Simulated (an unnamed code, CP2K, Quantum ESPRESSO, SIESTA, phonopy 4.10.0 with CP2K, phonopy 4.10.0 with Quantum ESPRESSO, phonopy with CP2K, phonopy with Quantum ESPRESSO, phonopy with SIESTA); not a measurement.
# As (P-3m1): zone-centre modes from displaced atoms

Aim: the zone-centre modes of As (P-3m1) from the forces on displaced atoms, in more than one program.

Method: DFT LDA, scalar-relativistic, plane waves, JTH PAW pseudopotentials (first level), in Quantum ESPRESSO 7.5.

Report form: the programs' logs are mostly left out.

## (1) The structure

The cell holds 2 atoms: 2 As. Its edges and angles: a = 3.610 Å, b = 3.610 Å, c = 20.000 Å, α = 90.0°, β = 90.0°, γ = 120.0°. Vacuum lies along c.

## (2) A first look

A cheap run with smearing and empty bands tells whether the crystal has a gap, which sets the smearing width and the k meshes later on.

This step: DFT LDA, scalar-relativistic, plane waves, PAW (unnamed code).

The input, input.yaml:

```yaml
crystal:
  lattice:
    - [3.61, 0.0, 0.0]
    - [-1.805, 3.12635, 0.0]
    - [0.0, 0.0, 20.0]
  atoms:
    - { symbol: As, position: [0.333333, 0.666667, 0.53475] }
    - { symbol: As, position: [0.666667, 0.333333, 0.46525] }
kpoints:
  mp_grid: { grid: [6, 6, 1] }
hamiltonian:
  xc: lda
scf:
  occupations: { method: gaussian, width: 0.1 }
output:
  forces: true
  stress: true
  eigenvalues: true
```

Launch:

```
$ dft run input.yaml --threads 2 --pin off --max-ram 5120MiB --backend cpu --events-out ev --progress --plain --runs-dir out
```

The job ended after 1 s (2 threads of Arm Neoverse V1, shared host; peak memory 0.36 GiB).

Worked out from the results:

- gap on the k-mesh: 1.552 eV
- area per atom: 5.643 Å²

A gap of 1.6 eV opens on this mesh, so the crystal is taken as an insulator.

## (3) The level's own cell, Quantum ESPRESSO LDA

A level has its own equilibrium cell, which is sought here; levels that aren't relaxed below take the first one's cell. Plane waves with JTH PAW potentials: the basis doesn't move with the atoms and converges with the cutoff.

This step: DFT LDA, scalar-relativistic, plane waves, JTH PAW pseudopotentials (Quantum ESPRESSO 7.5).

The input, relax.py:

```python
import os
import numpy as np
from ase.io import read, write
from ase.calculators.espresso import Espresso, EspressoProfile
from ase.constraints import FixSymmetry
from ase.optimize import BFGS
from ase.filters import FrechetCellFilter

def calculator(label):
    return Espresso(profile=EspressoProfile(command='mpirun -n 2 pw.x -nk 2', pseudo_dir=os.path.abspath('pseudo')), directory=label,
                    pseudopotentials={'As': 'As.upf'}, kpts=(9, 9, 1),
                    input_data=dict(ecutwfc=40.0, ecutrho=200.0, occupations='smearing', smearing='gaussian', degauss=0.002, conv_thr=1e-10,
                                    mixing_beta=0.7, electron_maxstep=200, tprnfor=True, tstress=True))

atoms = read('POSCAR')
atoms.set_constraint(FixSymmetry(atoms, symprec=1e-3))
atoms.calc = calculator('relax')
opt = BFGS(FrechetCellFilter(atoms, mask=[1, 1, 0, 0, 0, 1]), trajectory='relax.traj')
if not opt.run(fmax=0.002, steps=80):
    raise RuntimeError('relaxation not converged')
print('cell', atoms.cell.cellpar().round(4), 'volume per atom', round(atoms.get_volume() / len(atoms), 4))
```

The input, POSCAR:

```
As
 1.0000000000000000
     3.6099999999999999    0.0000000000000000    0.0000000000000000
    -1.8049999999999999    3.1263500000000000    0.0000000000000000
     0.0000000000000000    0.0000000000000000   20.0000000000000000
 As 
   2
Direct
  0.3333330000000000  0.6666670000000000  0.5347499999999999
  0.6666670000000001  0.3333330000000000  0.4652500000000000
```

Launch:

```
$ python relax.py
```

Step by step:

```
step  energy less that of the first step (eV)  largest force (eV/Å)  volume (Å³)
   1                                   0.0000                0.4172       225.72
   2                                  -0.0162                0.2111       223.49
   3                                  -0.0347                0.2823       217.11
   4                                  -0.0368                0.2211       216.42
   5                                  -0.0404                0.0015       213.72
```

```
cell as run  before  after  change
      a (Å)   3.610  3.513  -2.7 %
      b (Å)   3.610  3.513  -2.7 %
```

The relaxed structure:

```
CELL_PARAMETERS angstrom
3.51269 0.00000 0.00000
-1.75635 3.04208 0.00000
0.00000 0.00000 20.00000
ATOMIC_POSITIONS crystal
As 0.33333 0.66667 0.53459
As 0.66667 0.33333 0.46541
```

Numbers from this step:

| Quantity | Value |
| --- | --- |
| area per atom | 5.343 Å² |

The free energy falls by 20.2 meV an atom, and the optimiser's largest gradient, the cell's included, ends at 0.001 eV/Å.

## (4) Forces on displaced atoms, Quantum ESPRESSO LDA (own cell)

At the zone centre all cells move alike, so single atoms of the unit cell are moved, by 0.03 Å along the few directions that symmetry leaves unlike. In this tall cell the chosen directions point almost along c, so the in-plane shifts are only some thousandths of an Å and the in-plane and shear modes carry more noise.

The input, forces.py:

```python
import os
import numpy as np
from ase.io import read, write
from ase.calculators.espresso import Espresso, EspressoProfile
from glob import glob

def calculator(label):
    return Espresso(profile=EspressoProfile(command='mpirun -n 2 pw.x -nk 2', pseudo_dir=os.path.abspath('pseudo')), directory=label,
                    pseudopotentials={'As': 'As.upf'}, kpts=(9, 9, 1),
                    input_data=dict(ecutwfc=40.0, ecutrho=200.0, occupations='smearing', smearing='gaussian', degauss=0.002, conv_thr=1e-10,
                                    mixing_beta=0.7, electron_maxstep=200, tprnfor=True, tstress=False))

forces = []
for name in sorted(glob('POSCAR-*')):
    atoms = read(name, format='vasp')
    atoms.calc = calculator(name.replace('POSCAR', 'disp'))
    forces.append(atoms.get_forces())
    print(name, 'energy', round(atoms.get_potential_energy(), 6), 'eV  largest force', round(float(abs(forces[-1]).max()), 5), 'eV/A', flush=True)
np.save('forces.npy', np.array(forces))
```

The input, POSCAR:

```
As
 1.0000000000000000
     3.5126938193319424    0.0000000000000000    0.0000000000000000
    -1.7563469096659712    3.0420820832580473    0.0000000000000000
     0.0000000000000000    0.0000000000000000   20.0000000000000000
 As 
   2
Direct
  0.3333333333333334  0.6666666666666666  0.5345889000000000
  0.6666666666666666  0.3333333333333334  0.4654111000000001
```

The input, displace.py:

```python
import phonopy
from phonopy.interface.calculator import read_crystal_structure, write_supercells_with_displacements

cell, info = read_crystal_structure('POSCAR', interface_mode='vasp')
ph = phonopy.Phonopy(cell, supercell_matrix=[1, 1, 1], primitive_matrix='P')
ph.generate_displacements(distance=0.03)
write_supercells_with_displacements('vasp', ph.supercell, ph.supercells_with_displacements)
ph.save('phonopy_disp.yaml')
print(len(ph.supercells_with_displacements), 'displaced supercells of', len(ph.supercell), 'atoms')
```

Launch:

```
$ python displace.py
$ python forces.py
```

The largest force component is 0.41 eV/Å.

## (5) Force constants by phonopy, Quantum ESPRESSO LDA (own cell)

Forces over shifts give the constants, symmetry fills in the rest, and the drift of the forces is removed so that the acoustic modes vanish at Γ.

The input, phonons.py:

```python
import numpy as np
import phonopy

ph = phonopy.load('phonopy_disp.yaml', produce_fc=False, is_nac=False)
f = np.load('forces.npy')
ph.forces = f - f.mean(axis=1, keepdims=True)
ph.produce_force_constants()
ph.symmetrize_force_constants()
ph.run_qpoints([[0, 0, 0]])
print('THz', np.round(ph.qpoints.frequencies[0], 3))
ph.set_irreps([0, 0, 0], degeneracy_tolerance=0.05)
ph.show_irreps()
```

Launch:

```
$ python phonons.py
```

Worked out from the results:

```
highest optical zone-centre mode (no LO-TO term) : 315.8 cm⁻¹
lowest optical zone-centre mode                  : 247.4 cm⁻¹
```

No LO-TO term; unit eigenvectors of the mass-weighted matrix. Modes at Γ:

```
mode  frequency (cm⁻¹)
   1               0.0
   2               0.0
   3               0.0
   4             247.4
   5             247.4
   6             315.7
```

Displacements in mode 4 (247.4 cm⁻¹), the largest set to 1:
```
As1  0.06 -1.00  0.00
As2 -0.06  1.00  0.00
```

Displacements in mode 6 (315.7 cm⁻¹), the largest set to 1:
```
As1  0.00  0.00 -1.00
As2  0.00  0.00  1.00
```

The lowest optical mode at Γ lies at 247 cm⁻¹.

## (6) Relaxing the cell, CP2K LDA DZVP-MOLOPT-SR-GTH

A level has its own equilibrium cell, which is sought here; levels that aren't relaxed below take the first one's cell. Gaussian orbitals (DZVP-MOLOPT-SR-GTH) carry the states and a plane-wave grid the density; both limit the forces.

This step: DFT LDA, Gaussian and plane waves, DZVP-MOLOPT-SR-GTH basis, GTH pseudopotentials (CP2K 2026.2).

The input, relax.py:

```python
import os
import numpy as np
from ase.io import read, write
from ase.units import Rydberg
from ase.calculators.cp2k import CP2K
from ase.constraints import FixSymmetry
from ase.optimize import BFGS
from ase.filters import FrechetCellFilter

INP = '''&FORCE_EVAL
 &DFT
  &XC
   &XC_FUNCTIONAL PADE
   &END
  &END
  &MGRID
   REL_CUTOFF 60
  &END
  &QS
   EPS_DEFAULT 1E-12
  &END
  &KPOINTS
   SCHEME MONKHORST-PACK 9 9 1
   GAMMA_CENTERED T
  &END
  &SCF
   EPS_SCF 2E-8
   SCF_GUESS ATOMIC
   ADDED_MOS 8
   &DIAGONALIZATION
   &END
   &MIXING
    METHOD BROYDEN_MIXING
    ALPHA 0.2
    NBUFFER 10
   &END
   &SMEAR
    METHOD FERMI_DIRAC
    ELECTRONIC_TEMPERATURE 300
   &END
  &END
 &END
&END'''

def calculator(label):
    return CP2K(command='mpirun -n 2 cp2k.psmp -s', label=label, xc=None, basis_set='DZVP-MOLOPT-SR-GTH', basis_set_file='BASIS_MOLOPT',
                potential_file='GTH_POTENTIALS', pseudo_potential='GTH-PADE', cutoff=500 * Rydberg, max_scf=200,
                stress_tensor=True, print_level='MEDIUM', inp=INP)

atoms = read('POSCAR')
atoms.set_constraint(FixSymmetry(atoms, symprec=1e-3))
atoms.calc = calculator('relax')
opt = BFGS(FrechetCellFilter(atoms, mask=[1, 1, 0, 0, 0, 1]), trajectory='relax.traj')
if not opt.run(fmax=0.002, steps=80):
    raise RuntimeError('relaxation not converged')
print('cell', atoms.cell.cellpar().round(4), 'volume per atom', round(atoms.get_volume() / len(atoms), 4))
```

POSCAR is that of step 4.

Launch:

```
$ python relax.py
```

The steps of the relaxation:

```
step  energy less that of the first step (eV)  largest force (eV/Å)  volume (Å³)
   1                                   0.0000                0.1688       213.72
   2                                  -0.0007                0.0962       213.82
   3                                  -0.0010                0.0039       213.90
   4                                  -0.0010                0.0015       213.85
   5                                  -0.0010                0.0016       213.61
```

```
cell as run  before  after  change
      a (Å)   3.513  3.512  -0.0 %
      b (Å)   3.513  3.512  -0.0 %
```

The relaxed structure:

```
As
1.0
     3.51177    0.00000    0.00000
    -1.75589    3.04128    0.00000
     0.00000    0.00000   20.00000
As
2
Direct
  0.33333 0.66667 0.53489
  0.66667 0.33333 0.46511
```

Numbers from this step:

| Quantity | Value |
| --- | --- |
| area per atom | 5.34 Å² |

The free energy falls by 0.5 meV an atom, and the optimiser's largest gradient, the cell's included, ends at 0.002 eV/Å.

## (7) Displaced cells, CP2K LDA DZVP-MOLOPT-SR-GTH (own cell)

In this tall cell the chosen directions point almost along c, so the in-plane shifts are only some thousandths of an Å and the in-plane and shear modes carry more noise.

The input, forces.py:

```python
import os
import numpy as np
from ase.io import read, write
from ase.units import Rydberg
from ase.calculators.cp2k import CP2K
from glob import glob

INP = '''&FORCE_EVAL
 &DFT
  &XC
   &XC_FUNCTIONAL PADE
   &END
  &END
  &MGRID
   REL_CUTOFF 60
  &END
  &QS
   EPS_DEFAULT 1E-12
  &END
  &KPOINTS
   SCHEME MONKHORST-PACK 9 9 1
   GAMMA_CENTERED T
  &END
  &SCF
   EPS_SCF 2E-8
   SCF_GUESS ATOMIC
   ADDED_MOS 8
   &DIAGONALIZATION
   &END
   &MIXING
    METHOD BROYDEN_MIXING
    ALPHA 0.2
    NBUFFER 10
   &END
   &SMEAR
    METHOD FERMI_DIRAC
    ELECTRONIC_TEMPERATURE 300
   &END
  &END
 &END
&END'''

def calculator(label):
    return CP2K(command='mpirun -n 2 cp2k.psmp -s', label=label, xc=None, basis_set='DZVP-MOLOPT-SR-GTH', basis_set_file='BASIS_MOLOPT',
                potential_file='GTH_POTENTIALS', pseudo_potential='GTH-PADE', cutoff=500 * Rydberg, max_scf=200,
                stress_tensor=False, print_level='MEDIUM', inp=INP)

forces = []
for name in sorted(glob('POSCAR-*')):
    atoms = read(name, format='vasp')
    atoms.calc = calculator(name.replace('POSCAR', 'disp'))
    forces.append(atoms.get_forces())
    print(name, 'energy', round(atoms.get_potential_energy(), 6), 'eV  largest force', round(float(abs(forces[-1]).max()), 5), 'eV/A', flush=True)
    atoms.calc.close()
np.save('forces.npy', np.array(forces))
```

The input, POSCAR:

```
As
 1.0000000000000000
     3.5117729824922628    0.0000000000000000    0.0000000000000000
    -1.7558864912461314    3.0412846151621449    0.0000000000000000
     0.0000000000000000    0.0000000000000000   20.0000000000000000
 As 
   2
Direct
  0.3333333333333333  0.6666666666666666  0.5348927000000000
  0.6666666666666666  0.3333333333333333  0.4651073000000001
```

displace.py is that of step 4.

Launch:

```
$ python displace.py
$ python forces.py
```

Hardware: 2 MPI ranks.

The largest force component is 0.43 eV/Å.

## (8) Force constants by phonopy, CP2K LDA DZVP-MOLOPT-SR-GTH (own cell)

phonons.py is that of step 5.

Launch:

```
$ python phonons.py
```

Numbers from this step:

| Property | Result |
| --- | --- |
| highest optical zone-centre mode (no LO-TO term) | 321.2 cm⁻¹ |
| lowest optical zone-centre mode | 254.9 cm⁻¹ |

No LO-TO term; unit eigenvectors of the mass-weighted matrix. Modes at Γ:

```
mode  frequency (cm⁻¹)
   1               0.0
   2               0.0
   3               0.0
   4             254.9
   5             254.9
   6             321.2
```

The highest optical mode goes from 316 cm⁻¹ in the first level to 321 cm⁻¹, in a cell 0.1 % smaller, which alone would push it that way.

## (9) Side by side: Quantum ESPRESSO LDA JTH PAW 40 (own cell) and CP2K LDA DZVP-MOLOPT-SR-GTH 500 (own cell)

Modes are matched by rank at each shared wavevector, so modes of unlike symmetry can be paired where their order differs.

Numbers from this step:

| Quantity | Value |
| --- | --- |
| root-mean-square difference | 6.9 cm⁻¹ |
| largest difference | 7.52 cm⁻¹ |

Mode numbers are those of the first run; the acoustic modes at Γ are left out. Frequencies side by side, by row:

```
q (reciprocal lattice)  mode  Quantum ESPRESSO LDA JTH PAW 40 (own cell) (cm⁻¹)  CP2K LDA DZVP-MOLOPT-SR-GTH 500 (own cell) (cm⁻¹)
                 0 0 0     4                                              247.4                                              254.9
                 0 0 0     5                                              247.4                                              254.9
                 0 0 0     6                                              315.8                                              321.2
```

The largest difference on the solved modes is 7.5 cm⁻¹, 2.4 % of the first level's highest frequency, between 247 and 255 cm⁻¹ as paired by rank.

## (10) Relaxing the atoms, SIESTA LDA DZP

The cell is kept, and the atoms are brought to rest at this level, so that the force constants belong to its own geometry. Strictly confined atomic orbitals (DZP) keep the basis small; forces then carry an error of the basis and a ripple from the real-space grid.

This step: DFT LDA, numerical atomic orbitals (DZP), PseudoDojo norm-conserving pseudopotentials converted to PSML (SIESTA 5.4.2).

The input, relax.py:

```python
import os
import numpy as np
from ase.io import read, write
from ase.units import Rydberg
from ase.calculators.siesta import Siesta
from ase.calculators.siesta.parameters import Species
from ase.constraints import FixSymmetry
from ase.optimize import BFGS

def calculator(label):
    return Siesta(label='siesta', directory=label, command='mpirun -n 2 siesta < PREFIX.fdf > PREFIX.out', xc='PW92', basis_set='DZP',
                  energy_shift=0.005 * Rydberg, mesh_cutoff=400 * Rydberg, spin='non-polarized', pseudo_path=os.path.abspath('pseudo'), symlink_pseudos=True,
                  species=[Species(symbol=e, basis_set='DZP', pseudopotential=e + '.psml') for e in ['As']],
                  fdf_arguments={'kgrid.MonkhorstPack': ['9 0 0 0.0', '0 9 0 0.0', '0 0 1 0.0'], 'SCF.DM.Tolerance': 1e-6, 'MaxSCFIterations': 200, 'SCF.MustConverge': True,
                                 'ElectronicTemperature': '0.01 eV', 'SCF.Mixer.Weight': 0.2, 'SCF.Mixer.History': 8, 'Diag.ParallelOverK': True})

atoms = read('POSCAR')
atoms.set_constraint(FixSymmetry(atoms, symprec=1e-3))
atoms.calc = calculator('relax')
opt = BFGS(atoms, trajectory='relax.traj')
if not opt.run(fmax=0.002, steps=80):
    raise RuntimeError('relaxation not converged')
print('cell', atoms.cell.cellpar().round(4), 'volume per atom', round(atoms.get_volume() / len(atoms), 4))
```

The input, POSCAR:

```
As
 1.0000000000000000
     3.5126938193319424    0.0000000000000000    0.0000000000000000
    -1.7563469096659712    3.0420820832580473    0.0000000000000000
     0.0000000000000000    0.0000000000000000   20.0000000000000000
 As 
   2
Direct
  0.3333333333333334  0.6666666666666666  0.5345889000000000
  0.6666666666666666  0.3333333333333334  0.4654111000000001
```

Launch:

```
$ python relax.py
```

The steps of the relaxation:

```
step  energy less that of the first step (eV)  largest force (eV/Å)
   1                                   0.0000                1.3341
   2                                  -0.0407                0.8064
   3                                  -0.0652                0.0404
   4                                  -0.0652                0.0013
```

The atoms that moved most (Å):

```
atom     dx     dy      dz  length
 As1  0.000  0.000   0.050   0.050
 As2  0.000  0.000  -0.050   0.050
```

The relaxed structure:

```xyz
2
Lattice="3.5127 0.0000 0.0000 -1.7563 3.0421 0.0000 0.0000 0.0000 20.0000" Properties=species:S:1:pos:R:3
As    0.0000    2.0281   10.7415
As    1.7563    1.0140    9.2585
```

Numbers from this step:

```yaml
area_per_atom: 5.343 Å²
```

The free energy falls by 32.6 meV an atom, and the optimiser's largest gradient ends at 0.001 eV/Å.

(Continued in part 2 of 2.)

[Host names and launcher messages were left out of these logs when they were recorded.]

[Logs are printed without paths, hosts, clocks, repeated set-up lines and the standing remarks that a program may print on its own settings, such as how far it seeks lower states.]

[Hosts, paths, dates, database ids (printed as entryN), source tags and the programs' standing remarks are cut or masked in the printed files.]
